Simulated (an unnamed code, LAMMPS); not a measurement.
# Binding across the interface in a frame of Li+ BF4- in acetonitrile and trimethyl phosphate and ethylene carbonate on GaN(10-10) from 300 K (188 atoms), part 2 of 3

How much energy holds the two parts of a frame of Li+ BF4- in acetonitrile and trimethyl phosphate and ethylene carbonate on GaN(10-10) from 300 K (188 atoms) together and how much does it hang on the functional?

unnamed code; Kohn-Sham DFT, PBEsol, PAW (set soft_2), plane waves.

The cell: 50 N, 48 Ga, 22 C, 20 O, 2 P, 40 H, 1 B, 4 F and 1 Li. The network of contacts between molecules at the start is that of the classical potential that made the cell. Sampling is at Γ alone, for a cell whose shortest periodic width is 10 Å. The liquid is relaxed first.

So far. Step 2 (Single point at the start): The r.m.s. force at the start is 0.91 eV/Å. Step 3 (Relaxation): The relaxation converged after 29 steps, 12.8 eV below its start, with a largest force component of 0.11 eV/Å.

## (4) Single point at the relaxed geometry

One more single point at the end of the walk gives the fuller output and checks the residual forces.

File input.yaml:

```yaml
crystal:
  lattice:
    - [9.567, 0.0, 0.0]
    - [0.0, 10.37, 0.0]
    - [0.0, 0.0, 22.8133]
  atoms:
    - { symbol: "N", position: [0.2076, 0.01789, 0.16042] }
    - { symbol: Ga, position: [0.20809, 0.20659, 0.16035] }
    - { symbol: Ga, position: [0.20783, 0.94016, 0.01404] }
    - { symbol: "N", position: [0.20836, 0.26686, 0.00218] }
    - { symbol: "N", position: [0.03984, 0.01973, 0.03909] }
    - { symbol: Ga, position: [0.04089, 0.20749, 0.03713] }
    [... 176 atom lines left out ...]
    - { symbol: B, position: [0.05741, 0.24322, 0.52159] }
    - { symbol: F, position: [0.05781, 0.34863, 0.55868] }
    - { symbol: F, position: [0.17702, 0.25524, 0.48266] }
    - { symbol: F, position: [0.93271, 0.24724, 0.48603] }
    - { symbol: F, position: [0.06444, 0.12836, 0.55146] }
    - { symbol: Li, position: [0.47767, 0.79237, 0.80567] }
kpoints:
  mp_grid: { grid: [1, 1, 1] }
hamiltonian:
  xc: pbesol
scf:
  occupations: { method: fermi_dirac, width: 0.05 }
output:
  forces: true
  stress: true
  populations: intrinsic
  dos:
    method: { smearing: { sigma: 0.1 } }
    de: 0.1
    projected: { site_lists: { B: [B], C: [C], F: [F], Ga: [Ga], H: [H] } }
  eigenvalues: true
  write_density: true
  write_potential: true
  volumetric_format: npy
  elf: true
```

Command:

```
> dft run input.yaml --threads 4 --pin off --max-ram 8192MiB --backend cpu --events-out ev --progress --plain --runs-dir out
```

Numbers of over 12 decimals in the logs are rounded to 6 here.

The log of the run:

```text
[...]
Crystal: 188 atoms, lattice volume = 2263.303 Å³
Basis set: ecut = 420 eV, 44237 PW (Γ), exchange–correlation on 128×144×320 points (8 copies of the dense FFT grid, shifted against one another)
Bands: 771, of which v1, the nominal top of the filled ones, is band 583 counted from 1 (582 counted from 0)
Symmetry: 1 space group operations
[...]
k-points: 1
[...]
SCF iter   1: F=—  HF=-220943.066453 eV  |F-HF|=—  |Δ(HF+E_count)|=         —  Δρ=9.47e-3  dr2=1.92e0  ethr=1.77e-3  ⟨swp⟩=5.0  Hψ=3210  notcnv=0  defer=164
[...]
SCF iter  12: F=-220942.526482 eV  HF=-220942.526482 eV  |F-HF|=2.26e-8  |Δ(HF+E_count)|=   4.53e-8  Δρ=1.42e-6  dr2=5.52e-8  ethr=8.58e-12  ⟨swp⟩=24.0  Hψ=7903  notcnv=0
SCF 1 converged in 12 iterations: F = -220942.526482 eV  dr2 = 5.52e-8
[...]
WARN: The input density's exchange-correlation potential varies sharply where the density is thin. Do not read a vacuum level from v_tot or v_xc, or from such a field of the output density. On a cell that repeats whose density bears no net charge and no dipole along the vacuum's axis use v_es (v_loc + v_h of the components); [...]
SCF converged after 12 iterations
Free energy (F): -220942.526482 eV
[...]
Internal energy: -220942.526482 eV  (E = F + TS)
E sigma→0 (E₀):  -220942.526482 eV
Entropy (-TS):   -0.000000 eV (-0.000 meV/atom)
Fermi energy:    5.696704 eV
[...]
--- Forces (eV/Å), atoms counted from 1 ---
  atom   1  N      0.00273854     0.00079359    -0.00299396
  atom   2  Ga    -0.00176798    -0.00180857     0.00455370
  atom   3  Ga     0.00003595    -0.00371897    -0.00146384
  atom   4  N     -0.00288047     0.00166261    -0.00014200
  atom   5  N      0.00186929     0.00111158    -0.00103033
  atom   6  Ga    -0.00592472    -0.00044292     0.00807371
  atom   7  Ga    -0.00067504    -0.00071183     0.00003016
  atom   8  N     -0.00018414    -0.00213493    -0.00772174
  atom   9  N      0.00085887     0.00227403     0.00026268
  atom  10  Ga    -0.00343442    -0.00207584     0.00439462
  atom  11  Ga    -0.00170497    -0.00026734     0.00024621
  atom  12  N     -0.00023180     0.00043954    -0.00013496
  atom  13  N      0.00003856    -0.00052525     0.00002991
  atom  14  Ga     0.00148201    -0.00419302     0.00466873
[...]
atom 187  F     -0.00032538     0.00428260     0.00188836
  atom 188  Li     0.00786787    -0.00453985     0.00262612
  max |Σ_I F_I| component: 1.23e-4 eV/Å
--- Stress (GPa, compression-positive) ---
        1.708155      -0.041276      -0.045531
       -0.041275       1.056796       0.043056
       -0.045531       0.043056       0.214560
  P = ⅓ Tr σ = 0.9932 GPa (9.932 kbar)
--- Band table (eV) ---
[...]
--- intrinsic populations: 188 sites ---
  site symbol       q [e]
     0      N      5.7407
     1     Ga     12.2578
     2     Ga     12.2428
[...]
187     Li      2.2051
  spilling = 0.000000 (of n_electrons = 1166.000000)
```

Wall time 2.2 min (4 threads of Arm Neoverse V1, shared host); peak memory 4.4 GiB.

The program notes that the exchange-correlation potential is rough where the density is thin.

Numbers from this run:

```yaml
free_energy: -220942.5265 eV
free_energy_per_atom: -1175.2262 eV/atom
scf_cycles: 12
pressure: 0.9932 GPa
r_m_s_force_component: 0.01744 eV/Å
longest_force: 0.1332 eV/Å
fermi_energy: 5.697 eV
spacing_of_highest_filled_and_lowest_empty_level: 1.715 eV
```

Intrinsic-atomic-orbital charges by element and coordination:

```tsv
element	coordination	atoms	mean charge (e)	spread	least	most
B	all	1	0.845	0	0.845	0.845
C	all	22	-0.0466	0.386	-0.587	0.673
C	2	2	0.273	0.0115	0.262	0.285
C	3	4	0.657	0.0116	0.642	0.673
C	4	16	-0.263	0.147	-0.587	-0.128
F	all	4	-0.369	0.0327	-0.408	-0.334
F	1	2	-0.402	0.0063	-0.408	-0.395
F	2	2	-0.337	0.0032	-0.340	-0.334
Ga	all	48	0.746	0.0184	0.722	0.812
Ga	3	8	0.768	0.0109	0.754	0.785
Ga	4	40	0.742	0.0164	0.722	0.812
H	all	40	0.203	0.0218	0.173	0.252
Li	all	1	0.795	0	0.795	0.795
N	all	50	-0.741	0.115	-0.829	-0.171
N	2	2	-0.193	0.0227	-0.216	-0.171
N	3	12	-0.807	0.0118	-0.829	-0.786
N	4	36	-0.749	0.0076	-0.762	-0.741
O	all	20	-0.516	0.201	-0.990	-0.300
O	1	3	-0.495	0.0032	-0.500	-0.492
O	2	17	-0.519	0.218	-0.990	-0.300
P	all	2	2.13	0.0018	2.13	2.13
```

By region:

```tsv
region	atoms	mean length of the force (eV/Å)	net charge (e)
solid	96	0.005	-0.81
liquid	92	0.03	0.81
```

Density of states as counts of states in windows of 1 eV (from the Fermi level), total and the larger projections:

```tsv
from (eV)	to (eV)	total	Ga p	C p	Ga s	H s	Ga d
-14	-13	131.6	4.1	1.4	2.3	2.5	104.9
-13	-12	44.2	5.8	0.6	1.6	0.3	21.0
-12	-11	15.4	1.1	2.3	0.2	0.1	3.3
-11	-10	6.6	0.0	1.1	0.0	0.8	0.0
-10	-9	26.8	0.2	8.5	0.2	3.1	0.1
-9	-8	27.5	0.5	7.1	0.6	3.5	0.0
-8	-7	58.4	2.5	14.6	7.3	5.6	0.4
-7	-6	59.8	4.4	6.5	10.4	2.5	0.9
-6	-5	68.6	6.5	8.9	4.3	3.3	0.7
-5	-4	58.7	6.0	3.9	2.8	2.8	0.8
-4	-3	71.4	8.5	2.9	1.2	3.1	0.9
-3	-2	70.1	10.5	0.2	1.3	0.0	1.6
-2	-1	39.6	3.6	0.2	0.2	0.0	0.9
-1	0	8.5	0.4	0.0	0.1	0.0	0.2
0	1	2.0	0.1	0.0	0.9	0.0	0.0
1	2	4.3	0.9	0.8	0.7	0.2	0.0
2	3	25.4	7.7	4.8	2.2	1.5	0.1
3	4	42.8	11.1	5.5	4.2	1.7	0.1
4	5	63.2	17.9	4.0	7.5	3.3	0.2
```

Between -26 and -14 eV lie 473 more states.

Not all projections were asked for or kept, so they needn't add up to the total.

The levels nearest the highest filled one (over half full), pooled over k-points and spins:

```tsv
level less the highest filled one (eV)	occupation
-0.187	2
-0.160	2
-0.114	2
-0.0841	2
-0.0413	2
0	2
1.72	0
2.42	0
2.69	0
2.94	0
3.00	0
3.12	0
```

Planar average of the electrostatic potential energy along the normal, with the Fermi level as zero, after a running mean with a triangular window 4 Å wide at its base:

```tsv
height (Å)	potential energy (eV)
0.0	-4.29
0.7	-5.66
1.3	-5.57
2.0	-5.22
2.6	-5.50
3.3	-5.69
3.8	-5.51
4.6	-5.09
5.1	-5.35
5.8	-5.66
6.4	-5.56
7.1	-5.18
7.8	-5.46
8.4	-5.62
9.1	-4.46
9.7	-2.55
10.4	-0.57
11.0	-0.20
11.7	-0.73
12.3	-0.98
13.0	-0.66
13.5	-0.39
14.3	-0.45
14.8	-0.97
15.5	-1.54
16.3	-1.53
16.8	-1.10
17.5	-0.53
18.1	-0.69
18.8	-1.35
19.4	-1.69
20.1	-0.97
20.7	0.06
21.4	0.33
22.0	-1.01
22.7	-3.81
```

Valence density in the cb plane at fractional x = 0.057, with atoms of N and Ga and H and C and B and F within 0.2 Å of it. It is the smooth field of the valence electrons, not physical close to the nuclei.

Ten steps, logarithmic in the rise over the least value, from '0' (0 e/Å³) to '9' (26 e/Å³), each cell a mean:
```
23443259952000113443238973100000000000012210
11221248851000011221137862000000000000023310
00000123321000000000113321000000000000012100
00000123321000000000123321000000000000000000
11111235531000001111235542000000000000000000
13542245542000012442245542100000000000000000
27983234431000125984234432000000000000000000
26873112211000025884112211000000000011100000
12331100000000012332100000000000100112100000
12332100000000012332100000000001110011100000
24553111110000013553211111000001100000000011
24554224421000124554224531100000000000000011
23443259952000013443238973100000000000000000
11221148852000011221137862100000002221000000
00000123321000000000113321000000025653000000
00000123321000000000123321000000136874100000
11111235531000001111235542000011235652000000
13542245542000012443245542100012223221000000
27983234431000025995234432100012223210000000
26873112211000014885212211000001245531000012
12331100000000012332100000000000147752000123
12332100000000012332100000000000136641000012
24543111110000013553211111000000012310000011
24554224421000124554224542100000000000001110
```
Columns run along c (16.0 Å, from fractional 0.00 to 0.70 of the cell), rows up along b (10.4 Å). Atoms in or near the plane, at fractional coordinates: N at (0.04, 0.02), Ga at (0.04, 0.21), Ga at (0.12, 0.95), N at (0.12, 0.27), N at (0.28, 0.02), Ga at (0.28, 0.20), Ga at (0.37, 0.96), N at (0.36, 0.27), N at (0.04, 0.52), Ga at (0.04, 0.71), Ga at (0.12, 0.45), N at (0.12, 0.77), N at (0.28, 0.52), Ga at (0.28, 0.70) and more.

ELF in the cb plane at fractional x = 0.057, with atoms of N and Ga and H and C and B and F within 0.2 Å of it. It is the smooth field of the valence electrons, not physical close to the nuclei.

Values in units of 1e-1, 13 rows by 16 columns, each cell a mean:
```
4.9 0.7 1.6 0.6 0.0 0.2 0.8 8.8 7.2 0.2 0.0 0.8 7.7 5.0 0.2 1.7
1.8 3.8 2.2 0.3 0.0 0.0 0.8 8.3 5.6 0.1 0.0 1.8 9.0 7.4 2.7 0.4
4.3 6.5 5.7 0.7 0.0 0.0 0.3 0.5 0.3 0.0 0.0 3.3 6.7 7.6 7.0 0.7
3.1 6.9 5.3 0.7 0.3 0.4 4.4 2.3 0.0 0.2 0.4 4.8 9.2 7.0 4.5 1.0
2.1 2.1 1.2 0.3 4.7 2.3 6.6 3.7 0.2 1.4 3.6 1.0 4.4 1.1 0.2 0.7
5.8 1.4 1.1 0.5 8.1 4.2 3.6 1.6 4.5 3.6 4.1 0.5 0.0 0.0 0.1 1.7
6.1 1.1 1.6 0.5 2.1 1.0 0.4 0.3 6.8 6.9 9.5 1.5 0.6 0.1 0.1 2.6
2.8 1.2 1.6 0.3 0.3 5.6 6.1 0.8 1.3 5.4 6.5 3.1 4.8 0.6 0.1 0.8
2.8 6.8 4.0 0.2 0.8 6.3 7.3 2.2 0.0 0.5 0.7 6.1 7.4 2.7 0.1 0.4
4.1 5.6 5.8 0.4 1.6 3.0 3.2 0.4 1.6 2.0 0.4 4.2 5.8 2.7 0.1 1.0
2.1 5.4 3.3 0.3 1.3 6.2 5.3 0.6 7.6 8.5 0.4 0.6 4.0 4.4 0.2 1.0
3.6 0.9 0.7 0.2 1.2 7.2 6.9 0.8 7.3 7.9 0.3 1.2 7.1 5.4 0.2 0.9
6.3 1.7 1.6 0.4 0.4 4.4 2.4 2.1 2.6 1.3 0.0 0.1 0.9 0.4 0.1 2.6
```
Columns run along c (16.0 Å, from fractional 0.30 to 1.00 of the cell), rows up along b (10.4 Å). Atoms in or near the plane, at fractional coordinates: Ga at (0.37, 0.96), N at (0.36, 0.27), Ga at (0.37, 0.46), N at (0.36, 0.77), H at (0.75, 0.47), C at (0.86, 0.81), H at (0.85, 0.91), H at (0.91, 0.78), H at (0.69, 0.14), H at (0.64, 0.93), B at (0.52, 0.24), F at (0.56, 0.35), F at (0.55, 0.13).

Filled and empty levels are parted by 1.72 eV at Γ alone; the mesh holds the band edges only if they fold onto it, so the gap at this level can be narrower or closed, while semilocal functionals tend to narrow gaps against experiment. Mean intrinsic-atomic-orbital charges: B +0.85, C -0.05, F -0.37, Ga +0.75, H +0.20, Li +0.79 e. By these charges the region 'liquid' has given 0.81 e to 'solid'; where the regions aren't neutral units, this includes their ionic charge.

## (5) The lower part alone

The lower part (solid) is solved alone, atoms held, in the same cell.

File input.yaml:

```yaml
crystal:
  lattice:
    - [9.567, 0.0, 0.0]
    - [0.0, 10.37, 0.0]
    - [0.0, 0.0, 22.8133]
  atoms:
    - { symbol: "N", position: [0.2076, 0.01789, 0.16042] }
    - { symbol: Ga, position: [0.20809, 0.20659, 0.16035] }
    - { symbol: Ga, position: [0.20783, 0.94016, 0.01404] }
    - { symbol: "N", position: [0.20836, 0.26686, 0.00218] }
    - { symbol: "N", position: [0.03984, 0.01973, 0.03909] }
    - { symbol: Ga, position: [0.04089, 0.20749, 0.03713] }
    [... 84 atom lines left out ...]
    - { symbol: Ga, position: [0.87508, 0.45625, 0.24231] }
    - { symbol: "N", position: [0.87341, 0.7677, 0.24154] }
    - { symbol: "N", position: [0.70835, 0.51693, 0.28106] }
    - { symbol: Ga, position: [0.70588, 0.70408, 0.27983] }
    - { symbol: Ga, position: [0.70794, 0.4569, 0.36511] }
    - { symbol: "N", position: [0.70472, 0.7695, 0.36314] }
kpoints:
  mp_grid: { grid: [1, 1, 1] }
hamiltonian:
  xc: pbesol
scf:
  occupations: { method: fermi_dirac, width: 0.05 }
output:
  forces: true
  eigenvalues: true
  write_density: true
  write_potential: true
  volumetric_format: npy
```

The log of the run:

```text
[...]
Crystal: 96 atoms, lattice volume = 2263.303 Å³
Basis set: ecut = 420 eV, 44237 PW (Γ), exchange–correlation on 128×144×320 points (8 copies of the dense FFT grid, shifted against one another)
Bands: 528, of which v1, the nominal top of the filled ones, is band 432 counted from 1 (431 counted from 0)
Symmetry: 1 space group operations
[...]
k-points: 1
[...]
SCF iter   1: F=—  HF=-197872.100977 eV  |F-HF|=—  |Δ(HF+E_count)|=         —  Δρ=8.04e-3  dr2=1.44e0  ethr=1.77e-3  ⟨swp⟩=6.0  Hψ=2084  notcnv=0  defer=75
[...]
SCF iter   8: F=—  HF=-197871.752054 eV  |F-HF|=—  |Δ(HF+E_count)|=   2.41e-6  Δρ=4.81e-6  dr2=6.35e-7  ethr=3.60e-10  ⟨swp⟩=3.0  Hψ=879  notcnv=0  defer=89
SCF iter   9: F=-197871.752054 eV  HF=-197871.752054 eV  |F-HF|=4.40e-8  |Δ(HF+E_count)|=   3.37e-8  Δρ=1.91e-6  dr2=9.09e-8  ethr=1.16e-11  ⟨swp⟩=21.0  Hψ=5182  notcnv=0
SCF 1 converged in 9 iterations: F = -197871.752054 eV  dr2 = 9.09e-8
[...]
WARN: The output density's exchange-correlation potential varies sharply where the density is thin. Do not read a vacuum level from v_tot or v_xc, or from such a field of the output density. On a cell that repeats whose density bears no net charge and no dipole along the vacuum's axis use v_es (v_loc + v_h of the components); [...]
SCF converged after 9 iterations
Free energy (F): -197871.752054 eV
[...]
Internal energy: -197871.752052 eV  (E = F + TS)
E sigma→0 (E₀):  -197871.752053 eV
Entropy (-TS):   -0.000002 eV (-0.000 meV/atom)
Fermi energy:    2.509223 eV
[...]
Σ components = -197871.752054   (vs F -197871.752054, Δ=0.00e0)
--- Forces (eV/Å), atoms counted from 1 ---
  atom   1  N      0.00318868     0.01147145     0.08182576
  atom   2  Ga    -0.06921909    -0.03284737    -0.10340276
  atom   3  Ga    -0.01108608    -0.05264833    -0.21327270
  atom   4  N      0.09205918     0.08771717     0.19508955
[...]
atom  96  N     -0.06770547     0.08034438     0.02105193
  max |Σ_I F_I| component: 6.77e-5 eV/Å
--- Band table (eV) ---
[...]
```

It took 52 s on 4 threads; peak memory 3.2 GiB; 3.4 min of CPU time.

## (6) The upper part alone

The upper part (liquid) is solved alone in the same way.

input.yaml, the sections that differ from step 5:

```yaml
crystal:
  lattice:
    - [9.567, 0.0, 0.0]
    - [0.0, 10.37, 0.0]
    - [0.0, 0.0, 22.8133]
  atoms:
    - { symbol: C, position: [0.55301, 0.33785, 0.68485] }
    - { symbol: O, position: [0.53704, 0.42938, 0.73201] }
    - { symbol: P, position: [0.42119, 0.53732, 0.729] }
    - { symbol: O, position: [0.43895, 0.62715, 0.7789] }
    - { symbol: O, position: [0.42845, 0.60408, 0.66662] }
    - { symbol: C, position: [0.52797, 0.70758, 0.65921] }
    [... 80 atom lines left out ...]
    - { symbol: B, position: [0.05741, 0.24322, 0.52159] }
    - { symbol: F, position: [0.05781, 0.34863, 0.55868] }
    - { symbol: F, position: [0.17702, 0.25524, 0.48266] }
    - { symbol: F, position: [0.93271, 0.24724, 0.48603] }
    - { symbol: F, position: [0.06444, 0.12836, 0.55146] }
    - { symbol: Li, position: [0.47767, 0.79237, 0.80567] }
# kpoints, hamiltonian, scf, output: as in step 5
```

The log of the run:

```text
[...]
Crystal: 92 atoms, lattice volume = 2263.303 Å³
Basis set: ecut = 420 eV, 44237 PW (Γ), exchange–correlation on 128×144×320 points (8 copies of the dense FFT grid, shifted against one another)
Bands: 243, of which v1, the nominal top of the filled ones, is band 151 counted from 1 (150 counted from 0)
Symmetry: 1 space group operations
[...]
k-points: 1
[...]
SCF iter   1: F=—  HF=-23067.283882 eV  |F-HF|=—  |Δ(HF+E_count)|=         —  Δρ=5.27e-3  dr2=5.66e-1  ethr=1.77e-3  ⟨swp⟩=7.0  Hψ=1307  notcnv=0  defer=61
[...]
SCF iter  10: F=-23067.166122 eV  HF=-23067.166122 eV  |F-HF|=4.61e-8  |Δ(HF+E_count)|=   1.65e-7  Δρ=1.31e-6  dr2=2.57e-8  ethr=3.31e-11  ⟨swp⟩=26.0  Hψ=2620  notcnv=0
SCF 1 converged in 10 iterations: F = -23067.166122 eV  dr2 = 2.57e-8
[...]
SCF converged after 10 iterations
Free energy (F): -23067.166122 eV
[...]
Internal energy: -23067.166122 eV  (E = F + TS)
E sigma→0 (E₀):  -23067.166122 eV
Fermi energy:    -1.652674 eV
[...]
--- Forces (eV/Å), atoms counted from 1 ---
  atom   1  C     -0.01411096    -0.00919809    -0.03763150
  atom   2  O     -0.06963036    -0.04844204    -0.03148425
  atom   3  P      0.09899285     0.01324300     0.05233481
  atom   4  O     -0.07133426     0.05355752    -0.04324104
  atom   5  O      0.00960383     0.01547682    -0.01613829
  atom   6  C     -0.00106769    -0.00554160    -0.01117128
  atom   7  O     -0.03278521     0.00480127     0.00573533
  atom   8  C     -0.00470031    -0.01494170    -0.01343860
  atom   9  H      0.08124427     0.00474312     0.03070082
  atom  10  H     -0.06265256    -0.04860767     0.05526554
  atom  11  H     -0.01208276     0.09057677    -0.04993236
  atom  12  H     -0.00145225    -0.00394874     0.01452017
  atom  13  H     -0.01588379    -0.00658112    -0.01891593
  atom  14  H     -0.00142446    -0.00528046     0.00570993
[...]
atom  91  F      0.01588495    -0.63725997     0.55618648
  atom  92  Li     0.03773319    -0.10867883    -0.09005256
  max |Σ_I F_I| component: 8.67e-5 eV/Å
--- Band table (eV) ---
[...]
```

It took 22 s on 4 threads; peak memory 2.2 GiB; 85 s of CPU time.

The whole (-220942.526 eV) less the lower (-197871.752 eV) and the upper part (-23067.166 eV) leaves -3.608 eV.

## (7) Whole cell, LDA

The three cells are solved again with another functional, at the same geometry, to see how much of the binding hangs on it.

This step: Kohn-Sham DFT, LDA, PAW (set soft_2), plane waves.

input.yaml, the sections that differ from step 6:

```yaml
crystal:
  lattice:
    - [9.567, 0.0, 0.0]
    - [0.0, 10.37, 0.0]
    - [0.0, 0.0, 22.8133]
  atoms:
    [... the 188 atom lines of step 4 ...]
hamiltonian:
  xc: lda
output:
  forces: true
# kpoints, scf: as in step 6
```

The log of the run:

```text
[...]
Crystal: 188 atoms, lattice volume = 2263.303 Å³
Basis set: ecut = 420 eV, 44237 PW (Γ)
Bands: 771, of which v1, the nominal top of the filled ones, is band 583 counted from 1 (582 counted from 0)
Symmetry: 1 space group operations
[...]
k-points: 1
[...]
SCF iter   1: F=—  HF=-218718.914820 eV  |F-HF|=—  |Δ(HF+E_count)|=         —  Δρ=1.11e-2  dr2=2.50e0  ethr=1.77e-3  ⟨swp⟩=6.0  Hψ=3390  notcnv=0  defer=126
[...]
SCF iter  12: F=-218718.086498 eV  HF=-218718.086498 eV  |F-HF|=6.35e-8  |Δ(HF+E_count)|=   2.63e-7  Δρ=1.57e-6  dr2=7.46e-8  ethr=8.58e-12  ⟨swp⟩=4.0  Hψ=2392  notcnv=0
SCF 1 converged in 12 iterations: F = -218718.086498 eV  dr2 = 7.46e-8
[...]
SCF converged after 12 iterations
Free energy (F): -218718.086498 eV
[...]
Internal energy: -218718.086498 eV  (E = F + TS)
E sigma→0 (E₀):  -218718.086498 eV
Entropy (-TS):   -0.000000 eV (-0.000 meV/atom)
Fermi energy:    5.437932 eV
[...]
--- Forces (eV/Å), atoms counted from 1 ---
  atom   1  N      0.00426156    -0.00829290     0.00407070
  atom   2  Ga    -0.00033020    -0.00388774    -0.00146984
  atom   3  Ga    -0.00163774    -0.08085435     0.07796732
  atom   4  N      0.00340225     0.14391476     0.28222208
  atom   5  N      0.01494825    -0.05984877     0.04870350
  atom   6  Ga    -0.00778725    -0.01485557    -0.04726840
  atom   7  Ga    -0.00063771    -0.00412551     0.01625394
  atom   8  N      0.00091932     0.02391361     0.03067593
  atom   9  N      0.00245606     0.16398959    -0.31425184
  atom  10  Ga    -0.02066536    -0.04584136     0.00208797
  atom  11  Ga     0.00000370    -0.00243552     0.00109704
  atom  12  N      0.00369536    -0.00721725     0.00659780
  atom  13  N      0.00045676     0.02326468    -0.02981815
  atom  14  Ga     0.00174587    -0.00250708    -0.00868911
[...]
atom 187  F      0.02103136     0.38186288    -0.16798364
  atom 188  Li     0.02385528     0.00150202    -0.03743451
  max |Σ_I F_I| component: 2.20e-4 eV/Å
```

The job ended after 70 s (4 threads; peak memory 4.1 GiB; 4.6 min of CPU time).

(Part 2 of 3 ends here.)

[Logs are printed without paths, hosts, clocks, repeated set-up lines and the standing remarks that a program may print on its own settings, such as how far it seeks lower states.]

[Hosts, paths, dates, database ids (printed as entryN), source tags and the programs' standing remarks are cut or masked in the printed files.]
